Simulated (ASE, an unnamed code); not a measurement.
# Relaxing graphene/graphane periodic stack (74 atoms)

Aim: bring graphene/graphane periodic stack (74 atoms) to a nearby minimum of the energy and see what moves.

Calculated with the unnamed code; Kohn-Sham DFT, PBE+D4, PAW (set soft_2), plane waves.

**1. The structure**

The cell holds 74 atoms: 50 C and 24 H. Its edges and angles: a = 8.834 Å, b = 8.834 Å, c = 8.340 Å, α = 90.0°, β = 90.0°, γ = 120.0°. It derives from C and CH. 13 cells of graphene (a = 2.46 Å, strained -0.40 %) and 12 cells of graphane (a = 2.54 Å, +0.40 %) on one hexagonal cell, twist 16.10 deg; facing planes 2.82, 2.84 Å apart; periodic along z; displaced by a Gaussian of 0.01 Å. Regions: layer 1, 26 atoms (26 C); layer 2, 48 atoms (24 C and 24 H).

**2. Single point at the start**

A single point comes first, to see the forces before anything moves.

Contents of input.yaml:

```yaml
crystal:
  lattice:
    - [8.8342, 0.0, 0.0]
    - [-4.4171, 7.65064, 0.0]
    - [0.0, 0.0, 8.34]
  atoms:
    - { symbol: C, position: [0.25515, 0.89513, 0.99996] }
    - { symbol: C, position: [0.20566, 0.71752, 0.99917] }
    - { symbol: C, position: [0.3337, 0.66723, 0.00064] }
    - { symbol: C, position: [0.28386, 0.48637, 0.001] }
    - { symbol: C, position: [0.56316, 0.9758, 0.99802] }
    - { symbol: C, position: [0.51312, 0.79449, 0.99837] }
    - { symbol: C, position: [0.17848, 0.12792, 0.00137] }
    - { symbol: C, position: [0.12961, 0.94937, 0.00081] }
    - { symbol: C, position: [0.40853, 0.43524, 0.99944] }
    - { symbol: C, position: [0.35946, 0.25728, 0.9986] }
    - { symbol: C, position: [0.64286, 0.74332, 0.99906] }
    - { symbol: C, position: [0.58806, 0.56419, 0.0005] }
    - { symbol: C, position: [0.87004, 0.04867, 0.00044] }
    - { symbol: C, position: [0.82177, 0.87096, 0.00064] }
    - { symbol: C, position: [0.48672, 0.20385, 0.0002] }
    - { symbol: C, position: [0.43495, 0.0241, 0.99981] }
    - { symbol: C, position: [0.71721, 0.51406, 0.99965] }
    - { symbol: C, position: [0.66768, 0.33352, 0.99893] }
    - { symbol: C, position: [0.94807, 0.82003, 0.99851] }
    - { symbol: C, position: [0.89769, 0.64127, 0.00044] }
    - { symbol: C, position: [0.79714, 0.2828, 0.0] }
    - { symbol: C, position: [0.7413, 0.10222, 0.99975] }
    - { symbol: C, position: [0.0251, 0.59063, 0.99854] }
    - { symbol: C, position: [0.97642, 0.41165, 0.00083] }
    - { symbol: C, position: [0.10345, 0.35964, 0.99966] }
    - { symbol: C, position: [0.05069, 0.17912, 0.00026] }
    - { symbol: C, position: [0.09957, 0.91955, 0.5289] }
    - { symbol: C, position: [0.10059, 0.755, 0.4689] }
    - { symbol: H, position: [0.10301, 0.92117, 0.66018] }
    - { symbol: H, position: [0.09947, 0.75381, 0.33668] }
    - { symbol: C, position: [0.26937, 0.25549, 0.5263] }
    - { symbol: C, position: [0.26729, 0.08744, 0.47241] }
    - { symbol: H, position: [0.26778, 0.25459, 0.65873] }
    - { symbol: H, position: [0.26701, 0.08849, 0.34019] }
    - { symbol: C, position: [0.09891, 0.41966, 0.52474] }
    - { symbol: C, position: [0.09996, 0.25366, 0.47136] }
    - { symbol: H, position: [0.10016, 0.42078, 0.65885] }
    - { symbol: H, position: [0.09794, 0.25305, 0.33913] }
    - { symbol: C, position: [0.26569, 0.75213, 0.52623] }
    - { symbol: C, position: [0.26593, 0.58681, 0.47135] }
    - { symbol: H, position: [0.26725, 0.75414, 0.65859] }
    - { symbol: H, position: [0.26489, 0.58411, 0.33721] }
    - { symbol: C, position: [0.43336, 0.0878, 0.52761] }
    - { symbol: C, position: [0.43341, 0.92092, 0.47065] }
    - { symbol: H, position: [0.43582, 0.08835, 0.65937] }
    - { symbol: H, position: [0.4345, 0.92104, 0.33888] }
    - { symbol: C, position: [0.43434, 0.58795, 0.52704] }
    - { symbol: C, position: [0.43288, 0.41876, 0.47058] }
    - { symbol: H, position: [0.43329, 0.58737, 0.65903] }
    - { symbol: H, position: [0.43373, 0.42103, 0.33694] }
    - { symbol: C, position: [0.60117, 0.91897, 0.52807] }
    - { symbol: C, position: [0.60064, 0.75472, 0.46986] }
    - { symbol: H, position: [0.60172, 0.92133, 0.65905] }
    - { symbol: H, position: [0.60039, 0.75443, 0.33988] }
    - { symbol: C, position: [0.76866, 0.25328, 0.52631] }
    - { symbol: C, position: [0.76722, 0.08864, 0.47172] }
    - { symbol: H, position: [0.7693, 0.25664, 0.66191] }
    - { symbol: H, position: [0.76849, 0.08774, 0.33667] }
    - { symbol: C, position: [0.60159, 0.42251, 0.52584] }
    - { symbol: C, position: [0.59947, 0.25438, 0.47142] }
    - { symbol: H, position: [0.60202, 0.42184, 0.65787] }
    - { symbol: H, position: [0.60085, 0.25506, 0.33729] }
    - { symbol: C, position: [0.76978, 0.75458, 0.52833] }
    - { symbol: C, position: [0.7664, 0.58646, 0.46797] }
    - { symbol: H, position: [0.76697, 0.75362, 0.65851] }
    - { symbol: H, position: [0.7682, 0.58618, 0.33669] }
    - { symbol: C, position: [0.93296, 0.08495, 0.52618] }
    - { symbol: C, position: [0.93204, 0.91984, 0.47038] }
    - { symbol: H, position: [0.93384, 0.08521, 0.66009] }
    - { symbol: H, position: [0.93534, 0.92018, 0.33828] }
    - { symbol: C, position: [0.93393, 0.58817, 0.52751] }
    - { symbol: C, position: [0.93449, 0.42059, 0.47178] }
    - { symbol: H, position: [0.93558, 0.58758, 0.66032] }
    - { symbol: H, position: [0.93456, 0.42009, 0.33854] }
kpoints:
  mp_grid: { grid: [2, 2, 2] }
hamiltonian:
  xc: pbe
  dispersion: d4
scf:
  occupations: { method: fermi_dirac, width: 0.025 }
output:
  forces: true
  stress: true
  populations: true
  dos:
    method: { smearing: { sigma: 0.15 } }
    de: 0.1
    projected:
      site_lists:
        C: [C]
        H: [H]
        layer_1: [0, 1, 2, 3, 4, 5, 6, 7, 8, 9, 10, 11, 12, 13, 14, 15, 16, 17, 18, 19, 20, 21, 22, 23, 24, 25]
        layer_2: [26, 27, 28, 29, 30, 31, 32, 33, 34, 35, 36, 37, 38, 39, 40, 41, 42, 43, 44, 45, 46, 47, 48, 49, 50, 51, 52, 53, 54, 55, 56, 57, 58, 59, 60, 61, 62, 63, 64, 65, 66, 67, 68, 69, 70, 71, 72, 73]
  eigenvalues: true
```

Run with:

```sh
$ dft run input.yaml --threads 4 --pin off --max-ram 8192MiB --backend cpu --events-out ev --progress --plain --runs-dir out
```

Numbers of over 12 decimals in the logs are rounded to 6 here.

The log of the run:

```text
Engine: dft, x86_64-unknown-linux-gnu
Pseudopotentials: kind: paw
Pseudopotential: C, paw, valence charge 4, recommended cutoff 420 eV (normal), C.paw
Pseudopotential: H, paw, valence charge 1, recommended cutoff 420 eV (normal), H.paw
[... 5 lines on functional and potentials left out ...]
Crystal: 74 atoms, lattice volume = 563.678 Å³
Basis set: ecut = 420 eV, 11037 PW (Γ), exchange–correlation on 120×120×120 points (8 copies of the dense FFT grid, shifted against one another)
Bands: 186, of which v1, the nominal top of the filled ones, is band 112 counted from 1 (111 counted from 0)
Symmetry: 1 space group operations
Space group: P1 (ITA 1), of the structure as read, at distance tolerance 8.3e-5 Å
k-points: 8
[... 5 lines on functional and potentials left out ...]
Initial density: superposition of atomic densities (neutral atoms: chi_scale 0, normalization atom), corrected by the library's trained network
Initial wavefunctions: pseudopotential atomic-orbital guess
Functional: x = pbe(κ = 0.804, μ = 0.219515), c = pbe(β = 0.066725)
SCF iter   1: F=—  HF=-12940.936441 eV  |F-HF|=—  |Δ(HF+E_count)|=         —  Δρ=5.57e-3  dr2=1.09e0  ethr=1.77e-3  ⟨swp⟩=6.0  Hψ=6713  notcnv=0  defer=180
preconditioner: auto → Resta (q_TF=auto, 2.339 Å⁻¹)  ε∞=3.1  [insulator: Δε(μ)=2.777 eV  Ē_g=16.092 eV  σ=0.025 eV  W_gap=1.00  n_scr=132 (ndim 8)  ℏωp=23.4 eV  f_vac=0.039  D(μ)=0.00/eV (n_scr^D=0)  ε∞_Penn≈3.1]
SCF iter   2: F=—  HF=-12940.639200 eV  |F-HF|=—  |Δ(HF+E_count)|=   2.97e-1  Δρ=3.37e-3  dr2=4.16e-1  ethr=4.87e-4  ⟨swp⟩=1.1  Hψ=1713  notcnv=0  defer=493
SCF iter   3: F=—  HF=-12940.438663 eV  |F-HF|=—  |Δ(HF+E_count)|=   2.01e-1  Δρ=1.14e-3  dr2=2.93e-2  ethr=1.86e-4  ⟨swp⟩=2.0  Hψ=1589  notcnv=0  defer=548
SCF iter   4: F=—  HF=-12940.426343 eV  |F-HF|=—  |Δ(HF+E_count)|=   1.23e-2  Δρ=4.60e-4  dr2=1.77e-3  ethr=1.31e-5  ⟨swp⟩=2.1  Hψ=2002  notcnv=0  defer=545
SCF iter   5: F=—  HF=-12940.426910 eV  |F-HF|=—  |Δ(HF+E_count)|=   5.67e-4  Δρ=2.73e-4  dr2=6.49e-4  ethr=7.89e-7  ⟨swp⟩=2.0  Hψ=1823  notcnv=0  defer=545
SCF iter   6: F=—  HF=-12940.426852 eV  |F-HF|=—  |Δ(HF+E_count)|=   5.80e-5  Δρ=5.14e-5  dr2=1.15e-5  ethr=2.90e-7  ⟨swp⟩=2.0  Hψ=1803  notcnv=0  defer=545
SCF iter   7: F=—  HF=-12940.427082 eV  |F-HF|=—  |Δ(HF+E_count)|=   2.30e-4  Δρ=1.63e-5  dr2=1.76e-6  ethr=5.13e-9  ⟨swp⟩=2.0  Hψ=1839  notcnv=0  defer=545
SCF iter   8: F=-12940.427082 eV  HF=-12940.427082 eV  |F-HF|=8.76e-8  |Δ(HF+E_count)|=   1.39e-7  Δρ=4.44e-6  dr2=8.11e-8  ethr=4.46e-11  ⟨swp⟩=19.1  Hψ=11798  notcnv=0
SCF 1 converged in 8 iterations: F = -12940.427082 eV  dr2 = 8.11e-8
  greatest PAW one-centre occupation: 0.682 electrons in one spin orbital (limit 2), on the C atom at site 8 (counted from 0), in its partial waves of l = 0
SCF converged after 8 iterations
Free energy (F): -12940.427082 eV
Harris-Foulkes:  -12940.427082 eV  (|F-HF|=8.76e-8)
Internal energy: -12940.427082 eV  (E = F + TS)
E sigma→0 (E₀):  -12940.427082 eV
Fermi energy:    5.469999 eV
--- Per-component energies (eV) ---
  E_band       = -732.355630
  E_kinetic    = 4907.071196
  E_local      = -10057.843543  (includes V_loc(G=0)·N_el)
  E_nonlocal   = 1395.335857
  E_hartree    = 3325.532117
  E_xc         = -2632.036920
  E_vxc        = -3272.190995  (∫ρ·V_xc dr)
  E_paw        = -4979.625178  (= ΣΔE_a)
  E_vpaw       = -355.771060  (= ΣTr[D̂ρ^β])
  E_aug_tail   = -0.032301  (compensation charges beyond the density's cutoff)
  E_ewald      = -4890.766612
  E_disp       = -8.061698  (pairwise vdW)
  E_smearing   = -0.000000  (= −TS)
  E_closure    = 0.000000  (closes the sum)
  Σ components = -12940.427082   (vs F -12940.427082, Δ=0.00e0)
--- Forces (eV/Å), atoms counted from 1 ---
  atom   1  C      0.18070330     0.81044652    -0.00024039
  atom   2  C     -0.49355173    -0.22130977     0.03191030
  atom   3  C      0.61931579    -0.51096777    -0.12220452
  atom   4  C     -1.52771533     0.53156111    -0.12195402
  atom   5  C      0.61047561    -1.04827640     0.10425267
  atom   6  C      0.07720505     0.52686496     0.07988645
  atom   7  C      0.60597834     0.29041348    -0.16515711
  atom   8  C     -0.66398756    -0.61689753    -0.08670979
  atom   9  C      1.09783328     0.15399265     0.03525449
  atom  10  C     -0.08553287    -0.75806457     0.21800161
  atom  11  C     -1.08387392     0.07866546     0.10350138
  atom  12  C      0.63709246    -0.13965898    -0.14830323
  atom  13  C     -0.20943489     0.97940037    -0.01095666
  atom  14  C     -0.61132560     0.04360281    -0.17011692
[...]
atom  73  H     -0.12985053     0.07002878    -0.07709219
  atom  74  H     -0.07296599     0.04647358     0.07261753
  max |Σ_I F_I| component: 4.61e-5 eV/Å
--- Stress (GPa, compression-positive) ---
       -0.140890      -0.223054      -0.448768
       -0.223055      -0.243299      -0.050478
       -0.448766      -0.050477      -0.719425
  P = ⅓ Tr σ = -0.3679 GPa (-3.679 kbar)
--- Band table (eV; the first three rows and the last of 8) ---
  k-point 0: bands = ["-14.7710", "-13.0282", "-13.0141", "-12.9569", [... 170 levels ...], "14.9068", "14.9540", "15.1487", "15.1972", "15.2356", "15.3189", "15.3513", "15.4149", "15.5765", "15.5834", "15.5983", "15.6045"]
[...]
--- Löwdin populations: 74 sites ---
  site symbol       q [e]
     0      C      3.9625
     1      C      3.9633
     2      C      3.9646
[...]
73      H      0.8643
  spilling = 0.007945 (of n_electrons = 224.000000)
```

The job ended after 21 s (4 threads of Intel Xeon 6975P-C (Granite Rapids), shared host; peak memory 2.5 GiB; 66 s of CPU time).

Reading the cycles: dr2 is the Hartree energy of the density residual (eV), the measure of convergence; HF is the Harris–Foulkes estimate of the energy, which meets the free energy F at convergence.

Numbers from this run:

| Property | Result |
| --- | --- |
| free energy | -12940.4271 eV |
| free energy per atom | -174.8706 eV/atom |
| SCF cycles | 8 |
| pressure | -0.3679 GPa |
| r.m.s. force component | 0.4407 eV/Å |
| longest force | 1.913 eV/Å |
| Fermi energy | 5.47 eV |
| spilling of the projection | 0.007945 |

The r.m.s. force component of 0.44 eV/Å and the pressure of -0.37 GPa set the starting point.

Neighbours are counted within 1.98 Å (C-C), 1.39 Å (C-H).

Length of the force by element and coordination:

```
element  coordination  atoms  mean length of the force (eV/Å)  spread   least   most
      C           all     50                            0.832   0.345   0.320   1.91
      C             3     26                            0.776   0.306   0.320   1.62
      C             4     24                            0.891   0.374   0.333   1.91
      H           all     24                            0.285   0.163  0.0954  0.664
```

**3. Relaxation**

With the cell held, the atoms are moved downhill towards a nearby minimum.

input.yaml, the sections that differ from step 2:

```yaml
output:
  forces: true
relax:
  f_tol: 0.03
  max_steps: 144
# crystal, kpoints, hamiltonian, scf: as in step 2
```

The log of the run:

```text
[...]
Crystal: 74 atoms, lattice volume = 563.678 Å³
Basis set: ecut = 420 eV, 11037 PW (Γ), exchange–correlation on 120×120×120 points (8 copies of the dense FFT grid, shifted against one another)
Bands: 186, of which v1, the nominal top of the filled ones, is band 112 counted from 1 (111 counted from 0)
Symmetry: 1 space group operations
[...]
k-points: 8
[...]
SCF iter   1: F=—  HF=-12940.936441 eV  |F-HF|=—  |Δ(HF+E_count)|=         —  Δρ=5.57e-3  dr2=1.09e0  ethr=1.77e-3  ⟨swp⟩=6.0  Hψ=6713  notcnv=0  defer=180
[...]
SCF iter   6: F=-12940.427078 eV  HF=-12940.427059 eV  |F-HF|=1.96e-5  |Δ(HF+E_count)|=   7.59e-5  Δρ=5.17e-5  dr2=1.16e-5  ethr=1.00e-8  ⟨swp⟩=3.0  Hψ=5063  notcnv=0
SCF 1 converged in 6 iterations: F = -12940.427078 eV  dr2 = 1.16e-5
[...]
relax step   1: F+E_penalty+E_count = -12940.42707842 eV  Δ(F+E_penalty+E_count) = +0.000e0 eV  max|allowed force component| = 1.601e0 eV/Å  Δτ_max = 0.0000 Å  (6 SCF iters, dr2 threshold 2.25e-5 eV, accepted)
[...]
relax step   2: F+E_penalty+E_count = -12940.70381425 eV  Δ(F+E_penalty+E_count) = -2.767e-1 eV  max|allowed force component| = 6.924e-1 eV/Å  Δτ_max = 0.0358 Å  (5 SCF iters, dr2 threshold 1.00e-4 eV, accepted)
[...]
relax step   3: F+E_penalty+E_count = -12940.76063435 eV  Δ(F+E_penalty+E_count) = -5.682e-2 eV  max|allowed force component| = 1.612e-2 eV/Å  Δτ_max = 0.0159 Å  (4 SCF iters, dr2 threshold 3.00e-5 eV, accepted)
[...]
relax step   4: F+E_penalty+E_count = -12940.76063924 eV  Δ(F+E_penalty+E_count) = -4.890e-6 eV  max|allowed force component| = 1.678e-2 eV/Å  Δτ_max = 0.0000 Å  (4 SCF iters, accepted)
SCF converged after 4 iterations
Free energy (F): -12940.760639 eV
[...]
Internal energy: -12940.760639 eV  (E = F + TS)
E sigma→0 (E₀):  -12940.760639 eV
Fermi energy:    5.401706 eV
[...]
--- Forces (eV/Å), atoms counted from 1 ---
  atom   1  C      0.00504330     0.00185326     0.00243486
  atom   2  C     -0.00178405     0.00464565    -0.00008450
  atom   3  C     -0.00241847    -0.00178528     0.00069565
  atom   4  C      0.00174815    -0.00424012     0.00069401
  atom   5  C      0.00297317     0.00178428     0.00041464
  atom   6  C     -0.00201559     0.00040765    -0.00040262
  atom   7  C      0.00208160    -0.00310026    -0.00130090
  atom   8  C     -0.00092141    -0.00295405     0.00104911
  atom   9  C      0.00018269     0.00255266     0.00050793
  atom  10  C     -0.00537162     0.00403800     0.00011913
  atom  11  C      0.00371632    -0.00180372     0.00260437
  atom  12  C     -0.00533995    -0.00381556    -0.00069360
  atom  13  C      0.00397049    -0.00462581    -0.00015375
  atom  14  C     -0.00359031    -0.00129627     0.00190006
[...]
atom  73  H      0.00241409     0.00048989    -0.01175735
  atom  74  H     -0.00027257    -0.00066890     0.01071325
  max |Σ_I F_I| component: 5.00e-4 eV/Å
--- Relaxed structure (4 steps of the walk, 4 accepted, 0 SCFs on fresh bases) ---
  F+E_penalty+E_count = -12940.76063924 eV   max|allowed force component| = 1.678e-2 eV/Å
  atoms:
    - { symbol: C, position: [0.256348, 0.897322, 0.999473] }
    - { symbol: C, position: [0.205089, 0.717833, 0.999210] }
    - { symbol: C, position: [0.333326, 0.666578, -0.00129974] }
    - { symbol: C, position: [0.282045, 0.487089, -0.00152207] }
[...]
- { symbol: H, position: [0.933962, 0.420512, 0.338913] }
```

Run time: 33 s. Hardware: 4 threads; peak memory 2.6 GiB; 1.8 min of CPU time.

Relaxation path:

```
step  energy less that of the first step (eV)  largest force component (eV/Å)
   1                                   0.0000                          1.6009
   2                                  -0.2767                          0.6924
   3                                  -0.3336                          0.0161
   4                                  -0.3336                          0.0168
```

The atoms that moved most (Å):

```
atom      dx      dy      dz  length
 C64   0.005   0.006   0.033   0.034
 H42   0.010   0.024   0.014   0.029
  C4  -0.019   0.006  -0.021   0.029
 H57  -0.005  -0.020  -0.019   0.028
 H66  -0.014   0.008   0.019   0.025
 C12   0.016  -0.001  -0.019   0.025
 C28   0.005  -0.008   0.022   0.024
 C13   0.004   0.019  -0.013   0.023
```

The relaxation changed the energy by -4.51 meV/atom, and atoms moved by 0.017 Å r.m.s., 0.034 Å at most.

**4. Local order after relaxation**

Bonds before and after, by the cutoffs listed below:

```
pair  bonds before  bonds after  mean before (Å)  mean after (Å)  spread before (Å)  spread after (Å)
 C-C            75           75            1.477           1.476              0.066             0.063
 C-H            24           24            1.106           1.109              0.012             0.000
```

Density 1.84 g/cm³, 7.617 Å³ an atom.

Pair distribution functions g(r), in bins of 0.1 Å:

```
r (Å)  total   C-C   C-H    H-H
 1.05   0.00  0.00  0.00   0.00
 1.15   3.11  0.00  7.09   0.00
 1.25   0.00  0.00  0.00   0.00
 1.35   0.00  0.00  0.00   0.00
 1.45   3.15  6.89  0.00   0.00
 1.55   2.54  5.55  0.00   0.00
 1.65   0.00  0.00  0.00   0.00
 1.75   0.00  0.00  0.00   0.00
 1.85   0.00  0.00  0.00   0.00
 1.95   0.00  0.00  0.00   0.00
 2.05   0.00  0.00  0.00   0.00
 2.15   2.61  0.00  5.95   0.00
 2.25   0.00  0.00  0.00   0.00
 2.35   0.00  0.00  0.00   0.00
 2.45   2.10  4.59  0.00   0.00
 2.55   3.61  3.93  0.00  17.20
 2.65   0.00  0.00  0.00   0.00
 2.75   3.06  0.00  6.99   0.00
 2.85   1.04  1.75  0.55   0.00
 2.95   1.00  1.46  0.77   0.00
 3.05   0.92  0.00  0.68   5.93
 3.15   0.25  0.00  0.57   0.00
 3.25   0.39  0.00  0.88   0.00
 3.35   1.27  0.00  2.90   0.00
 3.45   0.26  0.00  0.60   0.00
 3.55   0.30  0.00  0.68   0.00
 3.65   0.28  0.00  0.64   0.00
 3.75   1.14  2.02  0.51   0.00
 3.85   0.21  0.00  0.48   0.00
 3.95   1.57  2.02  0.62   3.55
 4.05   0.46  0.48  0.55   0.00
 4.15   1.76  0.46  3.55   0.00
 4.25   1.22  2.16  0.52   0.00
 4.35   0.41  0.42  0.51   0.00
 4.45   1.88  2.19  0.64   5.73
 4.55   1.76  1.04  2.93   0.00
 4.65   0.62  0.85  0.54   0.00
 4.75   1.09  0.86  0.38   5.02
 4.85   0.59  0.91  0.40   0.00
 4.95   1.15  2.03  0.50   0.00
 5.05   0.74  0.76  0.50   1.63
 5.15   1.72  2.83  0.34   2.67
 5.25   1.46  0.91  2.38   0.00
 5.35   0.91  1.60  0.42   0.00
```

Bonds by pair of elements; cutoffs follow the first minimum of g(r), held within bounds set by covalent radii, and pairs that aren't listed don't count as bonded:

```
pair A-B  cutoff (Å)  bonds  mean length (Å)  spread (Å)  shortest (Å)  B about A  A about B
     C-C        1.93     75             1.48       0.063          1.41          3          3
     C-H        1.39     24             1.11           0          1.11       0.48          1
```

How many atoms have how many bonded neighbours:

```
element  mean   1   3   4
      C  3.48   0  26  24
      H     1  24   0   0
```

Bond angles, per cent of each kind in bins of 5°:

```
angle (°)  C-C-C  C-C-H
  105–110    0.0  100.0
  110–115   48.0    0.0
  115–120   22.7    0.0
  120–125   29.3    0.0
```

Bond angles (no mean is given where the spread exceeds 20°):

```
angle  count  mean (°)  spread (°)
C-C-C    150       116         4.2
C-C-H     72       107           0
```

Bond length by coordination (bonds to H left out):

```
element  coordination  atoms  mean bond length (Å)
      C             3     26                  1.42
      C             4     24                  1.54
```

Rings of the network by King's shortest-path rule, up to 12 atoms, one path for each pair of neighbours; H, halogens, alkali and alkaline-earth atoms are left out, and the last column divides by all other atoms, bonded or not:

```
ring size (atoms)  rings  per network atom
                6     25               0.5
```

With the cutoffs above, 52 % of C atoms have 3 and all H atoms have 1 bonded neighbour. The C-C-C angle averages 116° with a spread of 4°. All rings counted have 6 atoms.

(Part 1 of 2 ends here.)

[Logs are printed without paths, hosts, clocks, repeated set-up lines and the standing remarks that a program may print on its own settings, such as how far it seeks lower states.]

[Hosts, paths, dates, database ids (printed as entryN), source tags and the programs' standing remarks are cut or masked in the printed files.]
